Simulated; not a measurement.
# ZrN/AlN/Zr: conductance against the thickness of the layer

How fast does the current through ZrN/AlN/Zr fall with each added layer? The lower electrode is ZrN rock salt(111), the upper one Zr hcp(0001); the barrier is AlN wurtzite(0001) (whole bilayers). In the first transport cell, after relaxation, the nearest pair of electrode and barrier is Zr–N at 2.17 Å, along the normal, at the lower face and Zr–N at 2.87 Å, along the normal, at the upper one. All share a net of side 3.253 Å, which strains the lower electrode by +0.0 %, the upper one by +0.7 % and the barrier by +3.9 %, against typed lattice constants near PBE's. The first steps treat the bulk electrodes alone.

Main program and level: unnamed code; PBE DFT, plane waves, PAW files, in the first sound run; inputs show where later runs differ.

### 1. Starting point

Symmetry: Fm-3m, No. 225, cubic system. The conventional cell has a = 4.600 Å, b = 4.600 Å, c = 4.600 Å, α = 90.00°, β = 90.00°, γ = 90.00°. Zr has 6 N at 2.30 Å nearest. Nearest to N lie 6 Zr at 2.30 Å. Farther neighbours and most contacts between anions are not listed.

### 2. The strained electrode, 6 atoms, electrode ZrN rock salt(111)

The electrode is held to the junction's net and relaxed along the normal; its spacing is used for the ideal lead layers.

The input, input.yaml:

```yaml
crystal:
  lattice:
    - [3.253, 0.0, 0.0]
    - [-1.6265, 2.8171806385, 0.0]
    - [0.0, 0.0, 7.9669042219]
  atoms:
    - { symbol: Zr, position: [0.0, 0.0, 0.0] }
    - { symbol: "N", position: [0.3333333333, 0.6666666667, 0.1666666667] }
    - { symbol: Zr, position: [0.6666666667, 0.3333333333, 0.3333333333] }
    - { symbol: "N", position: [0.0, 0.0, 0.5] }
    - { symbol: Zr, position: [0.3333333333, 0.6666666667, 0.6666666667] }
    - { symbol: "N", position: [0.6666666667, 0.3333333333, 0.8333333333] }
kpoints:
  mp_grid: { grid: [12, 12, 4] }
scf:
  occupations: { method: fermi_dirac, width: 0.1 }
  max_iter: 150
hamiltonian:
  xc: pbe
relax:
  f_tol: 0.01
  max_steps: 40
  cell: { fix: [a, b, angles] }
```

Command:

```bash
> dft run input.yaml --threads 4 --pin off --max-ram 12288MiB --backend cpu --events-out ev --progress --plain --runs-dir out
```

Numbers of over 12 decimals in the logs are rounded to 6 here.

The log of the run:

```text
Engine: dft, x86_64-unknown-linux-gnu
Pseudopotentials: kind: paw
Pseudopotential: Zr, paw, valence charge 12, recommended cutoff 420 eV (normal), Zr.paw
Pseudopotential: N, paw, valence charge 5, recommended cutoff 420 eV (normal), N.paw
Functional definition: PBE
  parameter kappa = 0.804
  parameter beta = 0.066725
  exchange = pbe_x(kappa = kappa, mu = beta*pi^2/3)
  correlation = pbe_c(beta = beta)
Crystal: 6 atoms, lattice volume = 73.011 Å³
Basis set: ecut = 420 eV, 1515 PW (Γ), exchange–correlation on 48×48×108 points (8 copies of the dense FFT grid, shifted against one another)
Bands: 32, of which v1, the nominal top of the filled ones, is band 26 counted from 1 (25 counted from 0)
Symmetry: 36 space group operations
Space group: R-3m (ITA 166), of the structure as read, at distance tolerance 4.2e-5 Å
k-points: 69 of 576
Non-local potential: Zr, projectors of the file, l = 0: 3, l = 1: 2, l = 2: 2, l = 3: 2
Non-local potential: N, projectors of the file, l = 0: 2, l = 1: 2, l = 2: 1
PAW form: soft (Blöchl's): semilocal exchange-correlation on the pseudo side does not see the compensation charge
PAW one-centre angular grid: Zr, 590 points (default); XC on 64 Gauss nodes
PAW one-centre angular grid: N, 110 points (default); XC on 64 Gauss nodes
Initial density: superposition of atomic densities (neutral atoms: chi_scale 0, normalization atom), corrected by the library's trained network
Initial wavefunctions: pseudopotential atomic-orbital guess
Functional: x = pbe(κ = 0.804, μ = 0.219515), c = pbe(β = 0.066725)
SCF iter   1: F=—  HF=-13713.970062 eV  |F-HF|=—  |Δ(HF+E_count)|=         —  Δρ=1.22e-3  dr2=1.19e-3  ethr=1.77e-3  ⟨swp⟩=4.6  Hψ=8368  notcnv=0
preconditioner: auto → Kerker (q_TF=auto, 2.570 Å⁻¹)  [metal: Δε(μ)=0.037 eV  Ē_g=17.380 eV  σ=0.100 eV  W_gap=0.09  n_scr=24 (ndim 8)  ℏωp=29.2 eV  f_vac=0.000  D(μ)=1.88/eV (n_scr^D=4)]
SCF iter   2: F=—  HF=-13713.967877 eV  |F-HF|=—  |Δ(HF+E_count)|=   2.19e-3  Δρ=4.34e-4  dr2=8.00e-5  ethr=2.34e-6  ⟨swp⟩=2.0  Hψ=4514  notcnv=0
SCF iter   3: F=—  HF=-13713.967940 eV  |F-HF|=—  |Δ(HF+E_count)|=   6.34e-5  Δρ=2.21e-4  dr2=2.21e-5  ethr=1.57e-7  ⟨swp⟩=2.1  Hψ=3219  notcnv=0
SCF iter   4: F=—  HF=-13713.967955 eV  |F-HF|=—  |Δ(HF+E_count)|=   1.45e-5  Δρ=3.71e-5  dr2=5.25e-7  ethr=4.34e-8  ⟨swp⟩=2.0  Hψ=3732  notcnv=0
SCF iter   5: F=—  HF=-13713.967955 eV  |F-HF|=—  |Δ(HF+E_count)|=   2.63e-7  Δρ=1.12e-5  dr2=1.02e-7  ethr=1.03e-9  ⟨swp⟩=2.0  Hψ=3887  notcnv=0
SCF iter   6: F=-13713.967955 eV  HF=-13713.967955 eV  |F-HF|=3.40e-10  |Δ(HF+E_count)|=   1.07e-8  Δρ=2.47e-6  dr2=2.98e-9  ethr=1.96e-10  ⟨swp⟩=3.7  Hψ=6160  notcnv=0
SCF 1 converged in 6 iterations: F = -13713.967955 eV  dr2 = 2.98e-9
  greatest PAW one-centre occupation: 0.995 electrons in one spin orbital (limit 2), on the Zr atom at site 4 (counted from 0), in its partial waves of l = 0
relax step   1: F+E_penalty+E_count = -13713.96795477 eV  Δ(F+E_penalty+E_count) = +0.000e0 eV  max|allowed force component| = 8.946e-27 eV/Å  Δτ_max = 0.0000 Å  P = -0.841 GPa  Ω = 73.011 Å³  fix = [a, b, alpha, beta, gamma]  reactions: a -0.822, b -0.822 GPa  (6 SCF iters, dr2 threshold 1.00e-7 eV, accepted)
Crystal: 6 atoms, lattice volume = 72.693 Å³
Basis set: ecut = 420 eV, 1443 PW (Γ), exchange–correlation on 48×48×108 points (8 copies of the dense FFT grid, shifted against one another)
Initial density: handed on by an earlier stage of this run
Initial wavefunctions: those handed on with the density
iter 1 solved again at ethr=8.46e-7 eV; its pass at ethr=3.10e-3 eV (dr2=4.31e-4 eV) is discarded
SCF iter   1: F=—  HF=-13713.968717 eV  |F-HF|=—  |Δ(HF+E_count)|=         —  Δρ=6.99e-4  dr2=3.77e-4  ethr=8.46e-7  ⟨swp⟩=2.2  Hψ=10760  notcnv=0
preconditioner: auto → Kerker (q_TF=auto, 2.572 Å⁻¹)  [metal: Δε(μ)=0.047 eV  Ē_g=17.395 eV  σ=0.100 eV  W_gap=0.12  n_scr=24 (ndim 8)  ℏωp=29.2 eV  f_vac=0.000  D(μ)=1.86/eV (n_scr^D=4)]
SCF iter   2: F=—  HF=-13713.968629 eV  |F-HF|=—  |Δ(HF+E_count)|=   8.81e-5  Δρ=1.85e-4  dr2=2.09e-5  ethr=7.39e-7  ⟨swp⟩=2.0  Hψ=3096  notcnv=0
SCF iter   3: F=—  HF=-13713.968626 eV  |F-HF|=—  |Δ(HF+E_count)|=   3.54e-6  Δρ=1.08e-4  dr2=8.00e-6  ethr=4.10e-8  ⟨swp⟩=1.1  Hψ=2212  notcnv=0
SCF iter   4: F=-13713.968623 eV  HF=-13713.968623 eV  |F-HF|=1.15e-8  |Δ(HF+E_count)|=   2.17e-6  Δρ=1.52e-5  dr2=1.18e-7  ethr=1.18e-9  ⟨swp⟩=2.9  Hψ=9002  notcnv=0
SCF 2 converged in 4 iterations: F = -13713.968623 eV  dr2 = 1.18e-7
  greatest PAW one-centre occupation: 0.996 electrons in one spin orbital (limit 2), on the Zr atom at site 4 (counted from 0), in its partial waves of l = 0
relax step   2: F+E_penalty+E_count = -13713.96862345 eV  Δ(F+E_penalty+E_count) = -6.687e-4 eV  max|allowed force component| = 3.571e-26 eV/Å  Δτ_max = 0.0000 Å  P = +0.255 GPa  Ω = 72.693 Å³  energy of the carried Pulay correction = +7.206e-4 eV  fix = [a, b, alpha, beta, gamma]  (4 SCF iters, dr2 threshold 6.00e-7 eV, rejected (line search))
Crystal: 6 atoms, lattice volume = 72.857 Å³
Basis set: ecut = 420 eV, 1467 PW (Γ), exchange–correlation on 48×48×108 points (8 copies of the dense FFT grid, shifted against one another)
iter 1 solved again at ethr=2.25e-7 eV; its pass at ethr=3.10e-3 eV (dr2=1.15e-4 eV) is discarded
SCF iter   1: F=—  HF=-13713.968758 eV  |F-HF|=—  |Δ(HF+E_count)|=         —  Δρ=3.63e-4  dr2=1.00e-4  ethr=2.25e-7  ⟨swp⟩=2.3  Hψ=10534  notcnv=0
preconditioner: auto → Kerker (q_TF=auto, 2.571 Å⁻¹)  [metal: Δε(μ)=0.041 eV  Ē_g=17.383 eV  σ=0.100 eV  W_gap=0.10  n_scr=24 (ndim 8)  ℏωp=29.2 eV  f_vac=0.000  D(μ)=1.87/eV (n_scr^D=4)]
SCF iter   2: F=—  HF=-13713.968736 eV  |F-HF|=—  |Δ(HF+E_count)|=   2.24e-5  Δρ=9.58e-5  dr2=5.01e-6  ethr=1.97e-7  ⟨swp⟩=2.0  Hψ=3096  notcnv=0
SCF iter   3: F=—  HF=-13713.968729 eV  |F-HF|=—  |Δ(HF+E_count)|=   6.80e-6  Δρ=5.48e-5  dr2=1.86e-6  ethr=9.82e-9  ⟨swp⟩=1.1  Hψ=2213  notcnv=0
SCF iter   4: F=—  HF=-13713.968728 eV  |F-HF|=—  |Δ(HF+E_count)|=   4.85e-7  Δρ=7.40e-6  dr2=3.03e-8  ethr=3.65e-9  ⟨swp⟩=2.9  Hψ=4053  notcnv=0
SCF iter   5: F=—  HF=-13713.968728 eV  |F-HF|=—  |Δ(HF+E_count)|=   2.71e-9  Δρ=1.21e-6  dr2=7.88e-10  ethr=5.95e-11  ⟨swp⟩=2.0  Hψ=3282  notcnv=0
SCF iter   6: F=-13713.968728 eV  HF=-13713.968728 eV  |F-HF|=1.46e-11  |Δ(HF+E_count)|=  2.98e-10  Δρ=2.84e-7  dr2=3.83e-11  ethr=1.00e-12  ⟨swp⟩=4.3  Hψ=7871  notcnv=0
SCF 3 converged in 6 iterations: F = -13713.968728 eV  dr2 = 3.83e-11
relax step   3: F+E_penalty+E_count = -13713.96872838 eV  Δ(F+E_penalty+E_count) = -7.736e-4 eV  max|allowed force component| = 6.699e-29 eV/Å  Δτ_max = 0.0000 Å  P = -0.313 GPa  Ω = 72.857 Å³  energy of the carried Pulay correction = +3.486e-4 eV  fix = [a, b, alpha, beta, gamma]  reactions: a -0.468, b -0.468 GPa  (6 SCF iters, accepted)
Initial wavefunctions: pseudopotential atomic-orbital guess (no wavefunctions were taken with the density)
iter 1 solved again at ethr=4.62e-8 eV; its pass at ethr=3.10e-3 eV (dr2=2.35e-5 eV) is discarded
SCF iter   1: F=—  HF=-13713.968339 eV  |F-HF|=—  |Δ(HF+E_count)|=         —  Δρ=1.41e-5  dr2=1.91e-8  ethr=4.62e-8  ⟨swp⟩=3.1  Hψ=15020  notcnv=0
preconditioner: auto → Kerker (q_TF=auto, 2.571 Å⁻¹)  [metal: Δε(μ)=0.041 eV  Ē_g=17.384 eV  σ=0.100 eV  W_gap=0.10  n_scr=24 (ndim 8)  ℏωp=29.2 eV  f_vac=0.000  D(μ)=1.87/eV (n_scr^D=4)]
SCF iter   2: F=—  HF=-13713.968332 eV  |F-HF|=—  |Δ(HF+E_count)|=   7.09e-6  Δρ=7.37e-6  dr2=5.19e-9  ethr=3.75e-11  ⟨swp⟩=2.0  Hψ=3729  notcnv=0
SCF iter   3: F=—  HF=-13713.968332 eV  |F-HF|=—  |Δ(HF+E_count)|=   1.58e-8  Δρ=2.42e-6  dr2=4.81e-10  ethr=1.02e-11  ⟨swp⟩=2.0  Hψ=3050  notcnv=0
SCF iter   4: F=-13713.968332 eV  HF=-13713.968332 eV  |F-HF|=0.00e0  |Δ(HF+E_count)|=   1.93e-9  Δρ=1.28e-7  dr2=5.73e-12  ethr=1.00e-12  ⟨swp⟩=3.0  Hψ=8198  notcnv=0
SCF 4 converged in 4 iterations: F = -13713.968332 eV  dr2 = 5.73e-12
relax step   4: F+E_penalty+E_count = -13713.96833154 eV  Δ(F+E_penalty+E_count) = +3.968e-4 eV  max|allowed force component| = 3.210e-28 eV/Å  Δτ_max = 0.0000 Å  P = -0.320 GPa  Ω = 72.857 Å³  fix = [a, b, alpha, beta, gamma]  reactions: a -0.472, b -0.472 GPa  stress off target by 1.71e-2 GPa on what of the cell is left free  SCF on the basis re-selected at this cell (its energy is not comparable with the rows above)  (4 SCF iters)
basis re-selected at this cell: Δ(F+E_penalty+E_count) = +3.968e-4 eV, ΔP = -0.007 GPa vs the last step (what re-selecting the basis moved, of the pressure what is left beyond the Pulay correction that the steps carried, after the strain that the cell walked since its last selection, with what the two solves' SCF thresholds leave and, on support functions, any second-order correction that the steps lacked; it is no m [...]
SCF converged after 4 iterations
Free energy (F): -13713.968332 eV
Harris-Foulkes:  -13713.968332 eV  (|F-HF|=0.00e0)
Internal energy: -13713.905880 eV  (E = F + TS)
E sigma→0 (E₀):  -13713.937106 eV
Entropy (-TS):   -0.062452 eV (-10.409 meV/atom)
Fermi energy:    17.526016 eV
--- Per-component energies (eV) ---
  E_band       = -85.238801
  E_kinetic    = 1401.162351
  E_local      = -1882.162994  (includes V_loc(G=0)·N_el)
  E_nonlocal   = 369.432024
  E_hartree    = 566.405905
  E_xc         = -672.408802
  E_vxc        = -811.708902  (∫ρ·V_xc dr)
  E_paw        = -9241.189282  (= ΣΔE_a)
  E_vpaw       = -294.773403  (= ΣTr[D̂ρ^β])
  E_aug_tail   = 0.000347  (compensation charges beyond the density's cutoff)
  E_ewald      = -4255.145429
  E_smearing   = -0.062452  (= −TS)
  E_closure    = 0.000000  (closes the sum)
  Σ components = -13713.968332   (vs F -13713.968332, Δ=0.00e0)
--- Forces (eV/Å), atoms counted from 1 ---
  atom   1  Zr     0.00000000     0.00000000     0.00000000
  atom   2  N      0.00000000     0.00000000     0.00000000
  atom   3  Zr     0.00000000    -0.00000000     0.00000000
  atom   4  N      0.00000000     0.00000000     0.00000000
  atom   5  Zr     0.00000000     0.00000000     0.00000000
  atom   6  N     -0.00000000    -0.00000000     0.00000000
  max |Σ_I F_I| component: 6.30e-28 eV/Å
--- Stress (GPa, compression-positive) ---
       -0.472161      -0.000000      -0.000000
        0.000000      -0.472161       0.000000
       -0.000000       0.000000      -0.017095
  P = ⅓ Tr σ = -0.3205 GPa (-3.205 kbar)
--- Relaxed structure (3 steps of the walk, 2 accepted, 1 SCFs on fresh bases) ---
  F+E_penalty+E_count = -13713.96833154 eV   max|allowed force component| = 3.210e-28 eV/Å   (the final SCF, on the basis selected at the relaxed cell)
  cell:  # Å, volume = 72.8569 Å³
    - [3.253000, 0, 0]
    - [-1.626500, 2.817181, 0]
    - [0, 0, 7.950084]
  atoms:
    - { symbol: Zr, position: [0, 0, 0] }
    - { symbol: N, position: [0.333333, 0.666667, 0.166667] }
    - { symbol: Zr, position: [0.666667, 0.333333, 0.333333] }
    - { symbol: N, position: [0, 0, 0.5] }
    - { symbol: Zr, position: [0.333333, 0.666667, 0.666667] }
    - { symbol: N, position: [0.666667, 0.333333, 0.833333] }
```

Elapsed: 7.7 s, on 4 threads of Intel Xeon Platinum 8375C at 2.90GHz (Ice Lake), shared host; peak memory 0.54 GiB.

This run has no spin polarisation although its electron count is odd.

Step by step:

| step | energy less that of the first step (eV) | largest force component (eV/Å) | pressure (GPa) | volume (Å³) |
| --- | --- | --- | --- | --- |
| 1 | 0.0000 | 0.0000 | -0.84 | 73.01 |
| 2 | -0.0007 | 0.0000 | 0.25 | 72.69 |
| 3 | -0.0008 | 0.0000 | -0.31 | 72.86 |
| 4* | -0.0004 | 0.0000 | -0.32 | 72.86 |

Relaxation steps marked * repeat the geometry before them on a plane-wave basis chosen anew for their cell, so energy and pressure can jump there. Relaxation step 2 was tried and not accepted.

Forces are held to the 36 operations that the run works with; a distortion that breaks them can't arise in this run.

```csv
cell as run,before,after,change
a (Å),3.253,3.253,-0.0 %
b (Å),3.253,3.253,-0.0 %
c (Å),7.967,7.950,-0.2 %
volume (Å³/atom),12.17,12.14,-0.2 %
```

The relaxed structure:

```xyz
6
Lattice="3.2530 0.0000 0.0000 -1.6265 2.8172 0.0000 0.0000 0.0000 7.9501" Properties=species:S:1:pos:R:3 pbc="T T T"
Zr    0.0000    0.0000    0.0000
N     0.0000    1.8781    1.3250
Zr    1.6265    0.9391    2.6500
N     0.0000    0.0000    3.9750
Zr    0.0000    1.8781    5.3001
N     1.6265    0.9391    6.6251
```

Numbers from this step:

| Quantity | Value |
| --- | --- |
| free energy | -13713.9683 eV |
| Fermi energy | 17.53 eV |
| pressure | -0.3205 GPa |

(Continued in part 2 of 6.)

[Logs are printed without paths, hosts, clocks, repeated set-up lines and the standing remarks that a program may print on its own settings, such as how far it seeks lower states.]

[Hosts, paths, dates, database ids (printed as entryN), source tags and the programs' standing remarks are cut or masked in the printed files.]
